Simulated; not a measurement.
# Photoemission of amorphous Ga2O3, part 6 of 7

Aim: make a small model of amorphous Ga2O3 and see how disorder spreads its core levels and valence spectrum.

DFT, PBE, plane-wave PAW, scalar-relativistic; PAW set soft_1.

So far. Step 5 (Dynamics at 300 K): Beyond half the shortest lattice vector, 3.7 Å, g(r) counts periodic images.

## Step 7: Valence states

The base run gives the projected DOS, from which the spectra are built.

The input, input.yaml:

```yaml
crystal:
  lattice:
    - [7.4356147782, 0.0, 0.0]
    - [0.0, 7.4356147782, 0.0]
    - [0.0, 0.0, 7.4356147782]
  atoms:
    - { symbol: Ga, position: [0.4296780551, 0.3326405134, 0.5438356257] }
    - { symbol: Ga, position: [0.1813621694, 1.1707966159, 0.8833069421] }
    - { symbol: Ga, position: [-0.4222364964, 1.0050544354, 0.7174364883] }
    - { symbol: Ga, position: [0.6829134826, 0.0751661493, 0.3176928714] }
    - { symbol: Ga, position: [0.7672455967, 0.4087008631, 0.8099438566] }
    - { symbol: Ga, position: [0.4634469869, 0.4617546416, 0.119177129] }
    - { symbol: Ga, position: [0.2051224211, 0.754443435, 0.8292061397] }
    - { symbol: Ga, position: [0.7851416009, 0.744827265, 0.4730977886] }
    - { symbol: Ga, position: [0.241670385, 1.1151064579, 0.2575700503] }
    - { symbol: Ga, position: [-0.0791967331, 0.3870644733, 0.1693378931] }
    - { symbol: Ga, position: [0.1030630614, 0.7703702756, 1.1565563599] }
    - { symbol: Ga, position: [0.3786933251, 0.741963288, 0.4641137149] }
    - { symbol: Ga, position: [0.740098688, 0.7857768429, 1.010068119] }
    - { symbol: Ga, position: [0.0631177378, 0.4516030374, 0.5302863175] }
    - { symbol: O, position: [0.2141823229, 0.3046603553, 0.6687776857] }
    - { symbol: O, position: [0.8071513467, -0.0033464353, 0.5277403399] }
    - { symbol: O, position: [1.312417318, 0.9738937819, -0.223440997] }
    - { symbol: O, position: [0.0847684459, 0.0193099987, 0.0746677053] }
    - { symbol: O, position: [0.682975761, 1.003611057, -0.064536937] }
    - { symbol: O, position: [0.6974074225, 0.2998424498, 0.221074029] }
    - { symbol: O, position: [0.5903884077, 0.265992208, 0.715096064] }
    - { symbol: O, position: [0.430223616, 0.5121466295, 0.3686103909] }
    - { symbol: O, position: [0.8373816955, 0.525114676, 0.6017138224] }
    - { symbol: O, position: [0.3441937613, 0.2540105157, 1.0636132697] }
    - { symbol: O, position: [0.4497597806, 0.1194797734, 0.4144826533] }
    - { symbol: O, position: [0.9696588924, 0.3318475818, 0.930822684] }
    - { symbol: O, position: [0.5661129723, 0.7633729781, 0.6199651998] }
    - { symbol: O, position: [0.0750828345, 0.2877998305, 0.3398694891] }
    - { symbol: O, position: [0.1967417179, 0.6478338088, 0.6112957215] }
    - { symbol: O, position: [-0.0442886873, 0.6146893964, 0.2956141665] }
    - { symbol: O, position: [0.6477256113, 0.5542921208, 0.974469715] }
    - { symbol: O, position: [0.3014291881, 0.6523368581, 0.0409375181] }
    - { symbol: O, position: [0.6634626682, 0.8265721203, 0.2525293484] }
    - { symbol: O, position: [0.9716744062, 0.7169611367, 0.9339416976] }
    - { symbol: O, position: [0.218609633, 0.8800331095, 0.349103882] }
kpoints:
  mp_grid: { grid: [2, 2, 2] }
scf:
  occupations: { method: fermi_dirac, width: 0.03 }
  n_extra_bands: 25
hamiltonian:
  xc: pbe
  pseudopotentials: { kind: paw, paw: { folder: soft_1 } }
output:
  forces: true
  stress: true
  dos:
    projected:
      site_lists:
        Ga: [0, 1, 2, 3, 4, 5, 6, 7, 8, 9, 10, 11, 12, 13]
        O: [14, 15, 16, 17, 18, 19, 20, 21, 22, 23, 24, 25, 26, 27, 28, 29, 30, 31, 32, 33, 34]
    de: 0.05
    e_range: [-30, 12]
    method: { smearing: { sigma: 0.15, scheme: gaussian } }
  write_density: true
  write_potential: true
  elf: true
  volumetric_format: npy
```

On the command line:

```bash
$ dft run input.yaml --threads 8 --pin off --max-ram 23552MiB --backend cpu --events-out ev --progress --plain --runs-dir out
```

Numbers of over 12 decimals in the logs are rounded to 6 here.

What it wrote:

```text
[...]
Crystal: 35 atoms, lattice volume = 411.103 Å³
Basis set: ecut = 420 eV, 8121 PW (Γ), exchange–correlation on 100×100×100 points (8 copies of the dense FFT grid, shifted against one another)
Bands: 179, of which v1, the nominal top of the filled ones, is band 154 counted from 1 (153 counted from 0)
Symmetry: 1 space group operations
[...]
k-points: 8
[...]
SCF iter   1: F=—  HF=-64893.830092 eV  |F-HF|=—  |Δ(HF+E_count)|=         —  Δρ=1.15e-1  dr2=2.88e1  ethr=3.10e-3  ⟨swp⟩=6.0  Hψ=4626  notcnv=0  defer=64
[...]
SCF iter  13: F=-64884.292715 eV  HF=-64884.292715 eV  |F-HF|=6.56e-9  |Δ(HF+E_count)|=   8.09e-8  Δρ=2.64e-6  dr2=2.78e-8  ethr=3.25e-11  ⟨swp⟩=15.8  Hψ=10824  notcnv=0
SCF 1 converged in 13 iterations: F = -64884.292715 eV  dr2 = 2.78e-8
[...]
SCF converged after 13 iterations
Free energy (F): -64884.292715 eV
[...]
Internal energy: -64884.292715 eV  (E = F + TS)
E sigma→0 (E₀):  -64884.292715 eV
Fermi energy:    7.741563 eV
[...]
--- Forces (eV/Å), atoms counted from 1 ---
  atom   1  Ga    -0.00093552     0.01313145    -0.02386091
  atom   2  Ga     0.00004482    -0.01107196     0.00660113
  atom   3  Ga     0.03511443    -0.01064868     0.02272084
  atom   4  Ga     0.02194940     0.00230477    -0.00933450
  atom   5  Ga    -0.00016125     0.00231989     0.00567528
  atom   6  Ga     0.01350085    -0.00250860     0.00775562
  atom   7  Ga     0.00206905    -0.00023898     0.00458407
  atom   8  Ga    -0.00724278     0.00987429    -0.00340912
  atom   9  Ga    -0.00017755    -0.01139824    -0.00345961
  atom  10  Ga    -0.01415925    -0.01957695     0.00620549
  atom  11  Ga     0.01527320     0.00443753     0.01398528
  atom  12  Ga    -0.00534793     0.01472507    -0.01994440
  atom  13  Ga    -0.02147749     0.01389699     0.00909305
  atom  14  Ga    -0.01432522    -0.00739884    -0.00952488
  atom  15  O      0.00041050     0.00102346    -0.01510754
  atom  16  O      0.00027635    -0.00564580     0.00816429
  atom  17  O     -0.02210270     0.00302063    -0.00735654
  atom  18  O      0.00905586     0.00316747     0.01215184
  atom  19  O     -0.00366700    -0.00535541    -0.01701897
  atom  20  O     -0.00766367     0.00596645    -0.00088088
  atom  21  O      0.00929467     0.01525537    -0.00061850
  atom  22  O     -0.00025172    -0.01468878     0.00223488
  atom  23  O      0.00783394     0.00613928    -0.00328108
  atom  24  O     -0.00546600     0.00199242     0.00261984
  atom  25  O     -0.00667089     0.00820198     0.00573291
  atom  26  O     -0.00045692    -0.00091211    -0.00231008
  atom  27  O     -0.01683072    -0.00698609    -0.00673664
  atom  28  O     -0.00385225     0.00971226     0.00570739
  atom  29  O      0.00728279    -0.00777098     0.01180324
  atom  30  O      0.00161954    -0.00916579     0.00039994
  atom  31  O     -0.00337650    -0.00267648    -0.00704506
  atom  32  O     -0.00214117     0.01338160    -0.00430019
  atom  33  O     -0.00058480    -0.00184558     0.00693292
  atom  34  O      0.03225791    -0.00632988    -0.00669284
  atom  35  O     -0.01908244    -0.00437088     0.00856537
  max |Σ_I F_I| component: 5.17e-5 eV/Å
--- Stress (GPa, compression-positive) ---
        7.173357       1.284200       1.551800
        1.284200       7.253152       0.117027
        1.551800       0.117027       8.559924
  P = ⅓ Tr σ = 7.6621 GPa (76.621 kbar)
--- Band table (eV; the first three rows and the last of 8) ---
  k-point 0: bands = [... 150 lower, 6.4152, 6.4553, 6.6071, 6.8307, 8.5847, 11.5467, 11.8315, 12.1840, ... 21 higher]
  k-point 1: bands = [... 150 lower, 6.4435, 6.4808, 6.6143, 6.7838, 10.0729, 10.3323, 11.6957, 12.1475, ... 21 higher]
  k-point 2: bands = [... 150 lower, 6.3942, 6.4748, 6.6381, 6.8497, 10.0853, 10.3847, 11.5922, 12.1143, ... 21 higher]
  k-point 7: bands = [... 150 lower, 6.4356, 6.4621, 6.5977, 6.8348, 11.1609, 11.3150, 11.5410, 11.6047, ... 21 higher]
```

Wall time 11 s (8 threads of Arm Neoverse V2, shared host); peak memory 2.7 GiB; 87 s of CPU time.

A gap read on the k-mesh alone can miss the band edges.

Numbers from this step:

| Property | Result |
| --- | --- |
| pressure | 7.662 GPa |
| gap on the k-mesh | 1.725 eV |
| zero of energy | valence-band maximum |
| share of occupied states in no projected shell | 0.0024 of the occupied states in the window |

The DOS has structure finer than the step of the table below, so its rows give means over 1 eV, whole bins alone (the curve runs from -21.1 to 8.51 eV). Peaks (eV: height): total -17.7: 27.5, -13.2: 158, -1.3: 30.7; O 2p -1.3: 28.6; Ga 3d -13.2: 154; Ga 4p -18.1: 3.75, -4.0: 2.86, 6.1: 3.60, 7.7: 7.34; Ga 4s -7.0: 3.26, 4.3: 2.29, 6.0: 5.20, 6.8: 3.47.

Table of DOS by E, zero at the valence-band maximum; means over each step; values in states/eV/cell:

| E (eV) | total | O 2p | Ga 3d | Ga 4p | Ga 4s | O 2s |
| --- | --- | --- | --- | --- | --- | --- |
| -20 | 0.00125 | 0 | 0 | 3.7e-5 | 3.7e-4 | 8.1e-4 |
| -19 | 6.83 | 0.0399 | 0.317 | 1.05 | 0.935 | 4.46 |
| -18 | 23.3 | 0.123 | 2.31 | 3.39 | 1.04 | 16.4 |
| -17 | 11.8 | 0.0912 | 1.64 | 1.43 | 0.266 | 8.37 |
| -16 | 0.0131 | 1.5e-4 | 0.00209 | 0.00140 | 2.8e-4 | 0.00914 |
| -15 | 0 | 0 | 0 | 0 | 0 | 0 |
| -14 | 7.74 | 0.195 | 7.49 | 0.0150 | 0.0101 | 0.0219 |
| -13 | 115 | 1.58 | 111 | 0.534 | 0.235 | 1.20 |
| -12 | 17.6 | 0.174 | 15.0 | 0.380 | 0.115 | 1.92 |
| -11 | 0.00422 | 5.0e-5 | 0.00331 | 8.1e-5 | 3.1e-5 | 7.4e-4 |
| -10 | 0 | 0 | 0 | 0 | 0 | 0 |
| -9 | 0 | 0 | 0 | 0 | 0 | 0 |
| -8 | 0.0408 | 0.0248 | 8.3e-4 | 0.00160 | 0.0130 | 4.6e-4 |
| -7 | 7.97 | 4.92 | 0.152 | 0.410 | 2.26 | 0.196 |
| -6 | 11.3 | 7.14 | 0.229 | 0.753 | 2.66 | 0.479 |
| -5 | 11.0 | 7.63 | 0.190 | 1.53 | 1.15 | 0.416 |
| -4 | 17.0 | 12.8 | 0.303 | 2.68 | 0.668 | 0.487 |
| -3 | 19.6 | 16.0 | 0.335 | 2.35 | 0.407 | 0.400 |
| -2 | 24.8 | 22.0 | 0.379 | 1.65 | 0.227 | 0.364 |
| -1 | 26.3 | 24.8 | 0.327 | 0.637 | 0.0956 | 0.206 |
| 0 | 8.05 | 7.75 | 0.0692 | 0.108 | 0.0138 | 0.0350 |
| 1 | 0.00732 | 4.8e-4 | 0 | 1.9e-4 | 0.00451 | 0.00204 |
| 2 | 0.243 | 0.0154 | 4.1e-4 | 0.00620 | 0.150 | 0.0678 |
| 3 | 1.22 | 0.295 | 0.00236 | 0.209 | 0.437 | 0.261 |
| 4 | 3.37 | 0.877 | 0.00586 | 0.687 | 1.13 | 0.613 |
| 5 | 5.62 | 1.36 | 0.00830 | 1.31 | 2.07 | 0.731 |
| 6 | 11.2 | 2.68 | 0.0173 | 3.00 | 4.02 | 1.07 |
| 7 | 10.5 | 2.23 | 0.0147 | 4.18 | 2.84 | 0.709 |
| 8 | 12.1 | 2.01 | 0.0169 | 6.58 | 1.86 | 0.718 |

Sums over each group's atoms; a table of it gives point samples, which can step over narrow peaks. DOS of the group against E, zero at the valence-band maximum; values in states/eV:

| E (eV) | O: O 2p | Ga: Ga 3d | Ga: Ga 4p | Ga: Ga 4s | O: O 2s |
| --- | --- | --- | --- | --- | --- |
| -20 | 0 | 0 | 0 | 0 | 0 |
| -19 | 0.0413 | 0.215 | 1.02 | 1.16 | 4.33 |
| -18 | 0.141 | 2.55 | 3.70 | 1.04 | 17.9 |
| -17 | 0.111 | 1.75 | 1.43 | 0.289 | 8.54 |
| -16 | 0 | 0 | 0 | 0 | 0 |
| -15 | 0 | 0 | 0 | 0 | 0 |
| -14 | 0.00422 | 0.132 | 2.7e-4 | 1.9e-4 | 4.2e-4 |
| -13 | 1.60 | 127 | 0.516 | 0.259 | 0.963 |
| -12 | 0.153 | 11.3 | 0.324 | 0.108 | 1.95 |
| -11 | 0 | 0 | 0 | 0 | 0 |
| -10 | 0 | 0 | 0 | 0 | 0 |
| -9 | 0 | 0 | 0 | 0 | 0 |
| -8 | 3.9e-5 | 0 | 0 | 2.1e-5 | 0 |
| -7 | 6.33 | 0.198 | 0.512 | 2.98 | 0.220 |
| -6 | 7.24 | 0.239 | 0.729 | 2.72 | 0.503 |
| -5 | 6.55 | 0.159 | 1.45 | 0.796 | 0.320 |
| -4 | 13.2 | 0.312 | 2.78 | 0.671 | 0.498 |
| -3 | 15.9 | 0.326 | 2.36 | 0.413 | 0.371 |
| -2 | 22.1 | 0.384 | 1.69 | 0.228 | 0.388 |
| -1 | 23.9 | 0.326 | 0.580 | 0.0920 | 0.200 |
| 0 | 6.54 | 0.0453 | 0.109 | 0.00806 | 0.0250 |
| 1 | 0 | 0 | 0 | 0 | 0 |
| 2 | 0.00662 | 1.8e-4 | 0.00266 | 0.0642 | 0.0291 |
| 3 | 0.190 | 0.00157 | 0.134 | 0.278 | 0.166 |
| 4 | 0.641 | 0.00444 | 0.507 | 0.816 | 0.454 |
| 5 | 1.02 | 0.00612 | 1.03 | 1.53 | 0.544 |
| 6 | 3.26 | 0.0214 | 3.52 | 4.96 | 1.27 |
| 7 | 2.10 | 0.0134 | 4.02 | 2.79 | 0.684 |
| 8 | 1.87 | 0.0161 | 6.33 | 1.77 | 0.675 |

This run's widths, added to any smearing of the DOS itself: Gaussian 0.2 eV, Lorentzian 0.05 eV plus 0.08 an eV of depth. Table of intensity by binding energy, zero at the valence-band maximum; values in % of the maximum within 13 eV:

| binding energy (eV) | 21.2 eV | 150 eV | 900 eV | 1486.7 eV | 8047.8 eV |
| --- | --- | --- | --- | --- | --- |
| -1 | 1.48 | 0.394 | 0.280 | 0.304 | 0.911 |
| 0 | 28.8 | 3.44 | 0.917 | 0.923 | 2.33 |
| 1 | 90.6 | 10.6 | 2.71 | 2.78 | 8.23 |
| 2 | 81.4 | 9.82 | 3.05 | 3.45 | 14.7 |
| 3 | 60.0 | 7.54 | 2.87 | 3.52 | 19.8 |
| 4 | 48.1 | 6.39 | 2.95 | 3.85 | 26.9 |
| 5 | 28.9 | 4.36 | 2.52 | 3.49 | 32.9 |
| 6 | 25.5 | 4.42 | 3.13 | 4.67 | 58.3 |
| 7 | 17.4 | 3.56 | 2.76 | 3.95 | 47.5 |
| 8 | 2.89 | 2.06 | 1.94 | 2.15 | 9.07 |
| 9 | 1.12 | 2.75 | 2.72 | 2.84 | 5.82 |
| 10 | 0.641 | 4.72 | 4.73 | 4.85 | 7.31 |
| 11 | 0.427 | 10.8 | 10.9 | 11.1 | 14.5 |
| 12 | - | 40.2 | 40.4 | 41.0 | 50.2 |
| 13 | - | 100 | 100 | 100 | 99.9 |
| 14 | - | 37.1 | 37.1 | 37.3 | 39.9 |
| 15 | - | 10.9 | 11.2 | 11.7 | 20.4 |
| 16 | - | 6.79 | 7.47 | 8.85 | 31.0 |
| 17 | - | 9.15 | 11.1 | 15.0 | 77.3 |
| 18 | - | 10.2 | 12.9 | 18.4 | 107 |
| 19 | - | 5.65 | 7.20 | 10.3 | 63.2 |
| 20 | - | 2.41 | 2.94 | 4.02 | 22.6 |
| 21 | - | 1.35 | 1.58 | 2.06 | 10.2 |

Maxima picked by a test of local sharpness, so broad peaks and shoulders can be missing; peaks within 0.45 eV of a curve's cut are left out. Valence peaks, by row:

| photon energy (eV) | binding energy (eV) | height (% of the maximum within 13 eV) | main shell | its share (%) |
| --- | --- | --- | --- | --- |
| 21.2 | 6.018 | 25.55 | O 2p | 97.58 |
| 21.2 | 1.318 | 100 | O 2p | 99.23 |
| 150 | 17.72 | 10.53 | O 2s | 61.05 |
| 150 | 13.07 | 100.7 | Ga 3d | 98.76 |
| 150 | 1.318 | 11.74 | O 2p | 89.71 |
| 900 | 17.77 | 13.23 | O 2s | 66.47 |
| 900 | 13.07 | 100.7 | Ga 3d | 98.66 |
| 1487 | 17.82 | 18.67 | O 2s | 73.67 |
| 1487 | 13.07 | 100.6 | Ga 3d | 97.88 |
| 8048 | 17.92 | 107.3 | O 2s | 81.61 |
| 8048 | 13.02 | 100 | Ga 3d | 83.52 |
| 8048 | 6.318 | 61.13 | Ga 4s | 88.83 |

Shapes are the site's partial DOS without matrix elements, which overweights lines from ligand s bands. The intensity by emission energy less the core level's binding energy, zero at the valence-band maximum; read off at these points; 7 of 9 lines; values in % of the unpolarised maximum:

| emission energy less the core level's binding energy (eV) | Ga K-beta valence | Ga K-beta valence, E along x | Ga K-beta valence, E along y | Ga K-beta valence, E along z | Ga L3-N1 | O K | O K, E along x |
| --- | --- | --- | --- | --- | --- | --- | --- |
| -21.0 | 17.1 | 15.7 | 17.9 | 17.7 | 5.87 | 0.136 | 0.133 |
| -20.0 | 29.2 | 26.8 | 30.6 | 30.3 | 12.1 | 0.186 | 0.183 |
| -19.0 | 49.2 | 45.0 | 51.3 | 51.2 | 24.5 | 0.310 | 0.308 |
| -18.0 | 63.0 | 57.9 | 65.3 | 65.6 | 27.3 | 0.459 | 0.460 |
| -17.0 | 53.4 | 49.5 | 56.0 | 54.7 | 17.3 | 0.481 | 0.476 |
| -16.0 | 34.3 | 31.7 | 36.2 | 34.9 | 9.07 | 0.448 | 0.432 |
| -15.0 | 22.6 | 21.1 | 23.7 | 23.0 | 5.87 | 0.661 | 0.631 |
| -14.0 | 19.3 | 18.3 | 20.0 | 19.6 | 6.08 | 1.80 | 1.71 |
| -13.0 | 20.5 | 19.8 | 20.9 | 20.7 | 8.54 | 3.50 | 3.31 |
| -12.0 | 18.4 | 18.0 | 18.6 | 18.5 | 7.53 | 1.64 | 1.54 |
| -11.0 | 13.7 | 13.4 | 13.8 | 13.8 | 5.62 | 0.942 | 0.895 |
| -10.0 | 11.8 | 11.7 | 12.0 | 11.9 | 6.44 | 1.01 | 0.963 |
| -9.0 | 13.2 | 13.0 | 13.3 | 13.3 | 10.6 | 1.55 | 1.47 |
| -8.0 | 18.8 | 18.5 | 19.0 | 19.0 | 26.3 | 3.69 | 3.52 |
| -7.0 | 31.6 | 30.8 | 31.9 | 32.1 | 79.7 | 17.7 | 16.7 |
| -6.0 | 49.7 | 49.4 | 49.9 | 49.8 | 96.9 | 26.3 | 23.8 |
| -5.0 | 75.2 | 77.1 | 74.6 | 74.0 | 62.3 | 30.4 | 28.4 |
| -4.0 | 97.6 | 102 | 96.3 | 94.9 | 39.7 | 48.5 | 45.7 |
| -3.7 | 99.8 | 104 | 98.8 | 96.4 | 34.7 | 51.7 | 48.8 |
| -3.6 | 100.0 | 104 | 99.1 | 96.4 | 33.2 | 52.7 | 50.0 |
| -3.5 | 99.9 | 104 | 99.2 | 96.2 | 31.8 | 53.8 | 51.5 |
| -3.0 | 96.6 | 101 | 96.1 | 92.2 | 25.7 | 61.6 | 60.0 |
| -2.0 | 76.2 | 81.3 | 74.0 | 73.5 | 15.9 | 83.8 | 91.2 |
| -1.0 | 47.0 | 51.3 | 43.5 | 46.2 | 8.72 | 93.8 | 93.8 |
| 0.0 | 24.5 | 27.4 | 22.2 | 23.8 | 4.06 | 31.7 | 44.2 |
| 1.0 | 13.0 | 14.3 | 12.1 | 12.6 | 2.28 | 2.69 | 2.90 |

The spectra weight each projected shell by its atomic cross section (Dirac–Hartree–Slater) and angular factor, for linear light with the analyser at 0° from the polarisation. Broadening, on top of any smearing of the DOS itself: a Gaussian of 0.2 eV and a Lorentzian of 0.05 eV plus 0.08 times the binding energy (full widths), Fermi edge at 300 K. Curves are cut 10 eV under the photon energy, above any shell that the free atom's threshold puts out of reach, or at the lower edge of the window: 11.2 eV at 21.2 eV, 21.1 eV at 150 eV, 21.1 eV at 900 eV, 21.1 eV at 1486.7 eV and 21.1 eV at 8047.8 eV. Dipole terms alone, which is rough above 3 keV; no background, satellites or final-state effects.

Share of each shell in the spectrum's area (%), by photon energy:

| shell | 21.2 eV | 150 eV | 900 eV | 1486.7 eV | 8047.8 eV |
| --- | --- | --- | --- | --- | --- |
| Ga 4s | 0.0 | 0.4 | 1.5 | 3.2 | 28.1 |
| Ga 4p | 2.0 | 0.1 | 1.0 | 1.7 | 3.7 |
| Ga 3d | 0.0 | 77.0 | 82.8 | 75.6 | 24.5 |
| O 2s | 0.0 | 8.4 | 12.3 | 17.7 | 43.0 |
| O 2p | 98.0 | 14.1 | 2.3 | 1.8 | 0.6 |

Cross sections used, in Mb an electron:

| shell | 21.2 eV | 150 eV | 900 eV | 1486.7 eV | 8047.8 eV |
| --- | --- | --- | --- | --- | --- |
| Ga 4s | 0.0091 | 0.022 | 0.0014 | 5.8e-4 | 1.6e-5 |
| Ga 4p | 0.35 | 0.0076 | 6.4e-4 | 2.1e-4 | 1.9e-6 |
| Ga 3d | - | 0.57 | 0.0079 | 0.0015 | 2.2e-6 |
| O 2s | - | 0.15 | 0.0034 | 9.4e-4 | 7.3e-6 |
| O 2p | 2.7 | 0.098 | 3.7e-4 | 6.3e-5 | 9.4e-8 |

The largest force component on a free atom is 0.035 eV/Å, a little over the usual target of 0.03 eV/Å.

(Continued in part 7 of 7.)

[Logs are printed without paths, hosts, clocks, repeated set-up lines and the standing remarks that a program may print on its own settings, such as how far it seeks lower states.]

[Hosts, paths, dates, database ids (printed as entryN), source tags and the programs' standing remarks are cut or masked in the printed files.]

[Maps of the electrostatic potential energy from the program leave out the sawtooth potential of an applied field or a dipole correction, so their vacuum need not be flat; work functions include it.]
